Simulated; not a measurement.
# Gap series from Cu(100) / 4.0 Å vacuum / Cu(100), part 2 of 2

Aim: how fast does the conductance fall with the vacuum gap, starting from Cu(100) / 4.0 Å vacuum / Cu(100)?

unnamed code; plane-wave DFT, PBE, PAW files; density and current solved under bias between two reservoirs (Landauer), atoms on ideal sites; PAW set soft_1.

So far. Step 2 (The sweep at 4.0 Å): I/V at 0.4 V is 0.2106 G0 per cell.

### 3. The sweep at 5.5 Å, gap 5.5 A, plane to plane

The gap changes to 5.5 Å.

The cell differs from the one that the last finished run ended in (c 64.994 → 66.494 Å).

The input, input.yaml:

```yaml
crystal:
  lattice:
    - [2.5561627297, 0.0, 0.0]
    - [0.0, 2.5561627297, 0.0]
    - [0.0, 0.0, 66.49448]
  atoms:
    - { symbol: Cu, position: [0.0, 0.0, 0.1052718963] }
    - { symbol: Cu, position: [0.5, 0.5, 0.132454303] }
    - { symbol: Cu, position: [0.0, 0.0, 0.1596367097] }
    - { symbol: Cu, position: [0.5, 0.5, 0.1868191164] }
    - { symbol: Cu, position: [0.0, 0.0, 0.2140015231] }
    - { symbol: Cu, position: [0.5, 0.5, 0.2411839299] }
    - { symbol: Cu, position: [0.0, 0.0, 0.2683663366] }
    - { symbol: Cu, position: [0.5, 0.5, 0.2955487433] }
    - { symbol: Cu, position: [0.0, 0.0, 0.32273115] }
    - { symbol: Cu, position: [0.5, 0.5, 0.3499135567] }
    - { symbol: Cu, position: [0.0, 0.0, 0.3770959635] }
    - { symbol: Cu, position: [0.5, 0.5, 0.4042783702] }
    - { symbol: Cu, position: [0.0, 0.0, 0.4314607769] }
    - { symbol: Cu, position: [0.5, 0.5, 0.4586431836] }
    - { symbol: Cu, position: [0.5, 0.5, 0.5413568164] }
    - { symbol: Cu, position: [0.0, 0.0, 0.5685392231] }
    - { symbol: Cu, position: [0.5, 0.5, 0.5957216298] }
    - { symbol: Cu, position: [0.0, 0.0, 0.6229040365] }
    - { symbol: Cu, position: [0.5, 0.5, 0.6500864433] }
    - { symbol: Cu, position: [0.0, 0.0, 0.67726885] }
    - { symbol: Cu, position: [0.5, 0.5, 0.7044512567] }
    - { symbol: Cu, position: [0.0, 0.0, 0.7316336634] }
    - { symbol: Cu, position: [0.5, 0.5, 0.7588160701] }
    - { symbol: Cu, position: [0.0, 0.0, 0.7859984769] }
    - { symbol: Cu, position: [0.5, 0.5, 0.8131808836] }
    - { symbol: Cu, position: [0.0, 0.0, 0.8403632903] }
    - { symbol: Cu, position: [0.5, 0.5, 0.867545697] }
    - { symbol: Cu, position: [0.0, 0.0, 0.8947281037] }
kpoints:
  mp_grid: { grid: [8, 8, 1] }
hamiltonian:
  xc: pbe
  pseudopotentials: { kind: paw, paw: { folder: soft_1 } }
scf:
  occupations: { method: fermi_dirac, width: 0.1 }
  max_iter: 80
output:
  current_voltage:
    leads: [[6, 8], [20, 22]]
    bias: [0.4, 0.8]
    kmesh: [16, 16]
    de: 0.036
    electrode_ends: [13, 14]
  write_potential: true
  write_density: true
  volumetric_format: npy
```

Started as:

```console
$ dft run input.yaml --threads 4 --pin off --max-ram 15360MiB --backend cpu --events-out ev --progress --plain --runs-dir out
```

Numbers of over 12 decimals in the logs are rounded to 6 here.

Output:

```text
[...]
Crystal: 28 atoms, lattice volume = 434.473 Å³
Basis set: ecut = 420 eV, 8555 PW (Γ)
Bands: 320, of which v1, the nominal top of the filled ones, is band 266 counted from 1 (265 counted from 0)
Symmetry: 16 space group operations
[...]
k-points: 15 of 64
[...]
SCF iter   1: F=—  HF=-185527.247839 eV  |F-HF|=—  |Δ(HF+E_count)|=         —  Δρ=2.29e-1  dr2=1.38e2  ethr=3.10e-3  ⟨swp⟩=5.3  Hψ=16355  notcnv=0  defer=268
[...]
SCF iter  14: F=-185502.616131 eV  HF=-185502.616131 eV  |F-HF|=2.10e-9  |Δ(HF+E_count)|=   5.18e-9  Δρ=2.46e-6  dr2=3.16e-8  ethr=1.88e-11  ⟨swp⟩=12.3  Hψ=22142  notcnv=0
SCF 1 converged in 14 iterations: F = -185502.616131 eV  dr2 = 3.16e-8
[...]
bias +0 V, iteration  1: dr2 6.41e-2 eV, mean Fermi level 11.3981 eV
bias +0 V, iteration  2: dr2 1.35e-3 eV, mean Fermi level 11.3943 eV
bias +0 V, iteration  3: dr2 4.62e-3 eV, mean Fermi level 11.3987 eV
bias +0 V, iteration  4: dr2 1.62e-4 eV, mean Fermi level 11.3978 eV
bias +0 V, iteration  5: dr2 4.23e-5 eV, mean Fermi level 11.3981 eV
bias +0 V, iteration  6: dr2 2.48e-6 eV, mean Fermi level 11.3981 eV
bias +0 V, iteration  7: dr2 3.73e-7 eV, mean Fermi level 11.3982 eV
bias +0 V, iteration  8: dr2 9.06e-8 eV, mean Fermi level 11.3982 eV
bias +0.4 V, iteration  1: dr2 1.32e2 eV, mean Fermi level 11.4107 eV
bias +0.4 V, iteration  2: dr2 3.88e1 eV, mean Fermi level 11.3968 eV
bias +0.4 V, iteration  3: dr2 1.18e0 eV, mean Fermi level 11.4066 eV
bias +0.4 V, iteration  4: dr2 8.72e-3 eV, mean Fermi level 11.3979 eV
bias +0.4 V, iteration  5: dr2 1.08e-3 eV, mean Fermi level 11.3976 eV
bias +0.4 V, iteration  6: dr2 1.83e-4 eV, mean Fermi level 11.3978 eV
bias +0.4 V, iteration  7: dr2 3.94e-5 eV, mean Fermi level 11.3980 eV
bias +0.4 V, iteration  8: dr2 1.19e-6 eV, mean Fermi level 11.3981 eV
bias +0.4 V, iteration  9: dr2 1.51e-7 eV, mean Fermi level 11.3981 eV
bias +0.4 V, iteration 10: dr2 7.29e-8 eV, mean Fermi level 11.3981 eV
bias +0.8 V, iteration  1: dr2 4.33e-5 eV, mean Fermi level 11.3981 eV
bias +0.8 V, iteration  2: dr2 1.18e-5 eV, mean Fermi level 11.3977 eV
bias +0.8 V, iteration  3: dr2 8.01e-6 eV, mean Fermi level 11.3975 eV
bias +0.8 V, iteration  4: dr2 1.30e-6 eV, mean Fermi level 11.3974 eV
bias +0.8 V, iteration  5: dr2 1.59e-7 eV, mean Fermi level 11.3972 eV
bias +0.8 V, iteration  6: dr2 1.26e-8 eV, mean Fermi level 11.3972 eV
transmission: 158 of 1575 steps passed
transmission: 315 of 1575 steps passed
[...]
transmission: 1665 of 1665 steps passed
[...]
SCF converged after 14 iterations
Free energy (F): -185502.616131 eV
[...]
Internal energy: -185502.245188 eV  (E = F + TS)
E sigma→0 (E₀):  -185502.430660 eV
Entropy (-TS):   -0.370943 eV (-13.248 meV/atom)
Fermi energy:    11.391730 eV
[...]
--- Band table (eV; the first three rows and the last of 15) ---
  k-point 0: bands = [... 262 lower, 9.9184, 9.9184, 9.9290, 9.9290, 9.9299, 9.9299, 9.9417, 9.9417, ... 50 higher]
  k-point 1: bands = [... 262 lower, 9.8467, 9.8467, 9.8783, 9.8783, 9.9398, 9.9398, 9.9404, 9.9404, ... 50 higher]
  k-point 2: bands = [... 262 lower, 9.9024, 9.9024, 9.9034, 9.9035, 9.9741, 9.9898, 10.4808, 10.5029, ... 50 higher]
  k-point 14: bands = [... 262 lower, 13.9173, 13.9173, 14.5828, 14.5828, 14.5845, 14.5845, 15.3426, 15.3426, ... 50 higher]
--- Current–voltage curve ---
[...]
electrodes : end at 30.50 and 36.00 Å
  density    : 322 bands, filled at a thermal energy of 1.000e-1 eV; current at 300 K
[...]
At 0 V the conductance is 1.4144e-6 S, 2.1646e13 S/m².
```

Elapsed: 13 min, on 4 threads of Arm Neoverse V1, shared host; peak memory 4.6 GiB.

Numbers from this step:

```yaml
free_energy: -185502.6161 eV
energy_at_zero_smearing: -185502.4307 eV
fermi_energy: 11.39 eV
conductance_at_0_v: 2.16e13 S/m²
conductance_at_0_v_per_cell: 0.01825 G₀
current_at_0p4_v: 5.72e-7 A
voltage_drop_at_0p4_v: 0.3959 V
current_at_0p8_v: 1.19e-6 A
voltage_drop_at_0p8_v: 0.7915 V
i_v_at_the_lowest_positive_bias_per_cell: 0.01847 G₀
```

Cell area 6.534 Å². The current through one cell, I by bias:

```tsv
bias (V)	current through one cell, I (μA)
0.000	0
0.400	0.572
0.800	1.19
```

Curves for up to five of the biases; the window between the two Fermi levels is ±V/2. Transmission per spin, zone mean against energy, zero at the mean Fermi level; read off at these points:

```tsv
energy (eV)	0 V	0.4 V	0.8 V
-0.684	-	-	0.00959
-0.648	-	-	0.00979
-0.612	-	-	0.0101
-0.576	-	-	0.0104
-0.540	-	-	0.0108
-0.504	-	-	0.0111
-0.468	-	0.0114	0.0115
-0.432	-	0.0117	0.0119
-0.396	-	0.0122	0.0123
-0.360	-	0.0126	0.0127
-0.324	-	0.0130	0.0132
-0.288	0.0135	0.0135	0.0137
-0.252	0.0140	0.0140	0.0142
-0.216	0.0145	0.0146	0.0146
-0.180	0.0151	0.0151	0.0152
-0.144	0.0156	0.0157	0.0158
-0.108	0.0162	0.0162	0.0164
-0.072	0.0169	0.0169	0.0171
-0.036	0.0175	0.0176	0.0177
0.000	0.0182	0.0183	0.0184
0.036	0.0190	0.0190	0.0192
0.072	0.0197	0.0198	0.0200
0.108	0.0205	0.0206	0.0208
0.144	0.0213	0.0214	0.0216
0.180	0.0221	0.0223	0.0225
0.216	0.0231	0.0232	0.0234
0.252	0.0241	0.0241	0.0244
0.288	0.0250	0.0251	0.0254
0.324	-	0.0262	0.0264
0.360	-	0.0273	0.0274
0.396	-	0.0284	0.0286
0.432	-	0.0296	0.0297
0.468	-	0.0308	0.0310
0.504	-	-	0.0323
0.540	-	-	0.0337
0.576	-	-	0.0350
0.612	-	-	0.0366
0.648	-	-	0.0381
0.684	-	-	0.0397
```

Table of open channels of the leads at 0 V, zone mean by energy, zero at the Fermi level:

```tsv
energy (eV)	channels left	channels right
-0.288	0.895	0.895
-0.252	0.863	0.863
-0.216	0.863	0.863
-0.180	0.879	0.879
-0.144	0.895	0.895
-0.108	0.895	0.895
-0.072	0.895	0.895
-0.036	0.863	0.863
0.000	0.926	0.926
0.036	0.926	0.926
0.072	0.926	0.926
0.108	0.926	0.926
0.144	0.926	0.926
0.180	0.895	0.895
0.216	0.926	0.926
0.252	0.926	0.926
0.288	0.926	0.926
```

The Hartree potential energy less that at 0 V, planar mean by z:

```tsv
z (Å)	0.4 V (eV)	0.8 V (eV)
0	-3.0e-4	0.0033
2	0.0729	0.149
4	0.145	0.293
6	0.199	0.397
8	0.200	0.398
10	0.199	0.398
12	0.199	0.397
14	0.199	0.397
16	0.199	0.397
18	0.198	0.396
20	0.198	0.394
22	0.198	0.395
24	0.198	0.395
26	0.198	0.394
28	0.198	0.394
30	0.196	0.391
32	0.159	0.319
34	-0.101	-0.199
36	-0.198	-0.398
38	-0.199	-0.398
40	-0.198	-0.397
42	-0.198	-0.397
44	-0.197	-0.395
46	-0.197	-0.394
48	-0.197	-0.395
50	-0.198	-0.398
52	-0.199	-0.399
54	-0.199	-0.400
56	-0.199	-0.400
58	-0.200	-0.401
60	-0.201	-0.403
62	-0.164	-0.323
64	-0.0915	-0.179
66	-0.0183	-0.0328
```

I/V at 0.4 V is 0.01847 G0 per cell, against 0.2106 at 4 Å.

By hand for the two widest gaps: β = ln(0.211/0.0185) / (5.5 − 4) Å = 1.62 Å⁻¹, and ħ²β²/8m = 0.9525 eV Å² × β² = 2.51 eV.

### 4. Differences of the sweep at 4.0 Å

This step: plane-wave DFT, PBE, PAW files; density and current solved under bias between two reservoirs (Landauer), differences of the sweep; PAW set soft_1.

dI/dV by differences against bias:

```tsv
bias (V)	dI/dV by differences (G0 a cell)
0.200	0.211
0.600	0.212
```

### 5. Differences of the sweep at 5.5 Å

dI/dV by differences against bias:

```tsv
bias (V)	dI/dV by differences (G0 a cell)
0.200	0.0185
0.600	0.0198
```

### 6. The decay with the gap

This step: plane-wave DFT, PBE, PAW files; density and current solved under bias between two reservoirs (Landauer), atoms on ideal sites; fit of ln against the gap; PAW set soft_1.

Conductance at 0 V against gap:

```tsv
gap (Å)	conductance at 0 V (S/m²)
4.000	2.5e14
5.500	2.2e13
```

The current at 0.8 V by gap:

```tsv
gap (Å)	current at 0.8 V (μA)
4.000	13.1
5.500	1.19
```

### 7. Outcome

| Item | Value |
| --- | --- |
| I/V at 0.4 V, gap 4 Å | 0.2106 G0 per cell |
| I/V at 0.4 V, gap 5.5 Å | 0.01847 G0 per cell |
| decay constant β between the two widest gaps | 1.62 Å⁻¹ |
| apparent barrier ħ²β²/8m from the widest gaps | 2.51 eV |

What this shows: Between the two widest gaps the current (at 0.4 V) falls by a factor of 5.1 per ångström (β = 1.6 Å⁻¹), an apparent barrier of 2.5 eV. The gaps are counted from plane to plane of nuclei. An apparent barrier under the work function is expected while the two surface potentials overlap. At 0.8 V the share of the bias that falls between the cuts in the two leads rises from 89 % at 4 Å to 98.9 % at 5.5 Å. On every other k-point the current at 4 Å differs by up to 1.8 % (at 0.4 V), a sign, though no proof, that the mesh serves.

[Logs are printed without paths, hosts, clocks, repeated set-up lines and the standing remarks that a program may print on its own settings, such as how far it seeks lower states.]

[Hosts, paths, dates, database ids (printed as entryN), source tags and the programs' standing remarks are cut or masked in the printed files.]
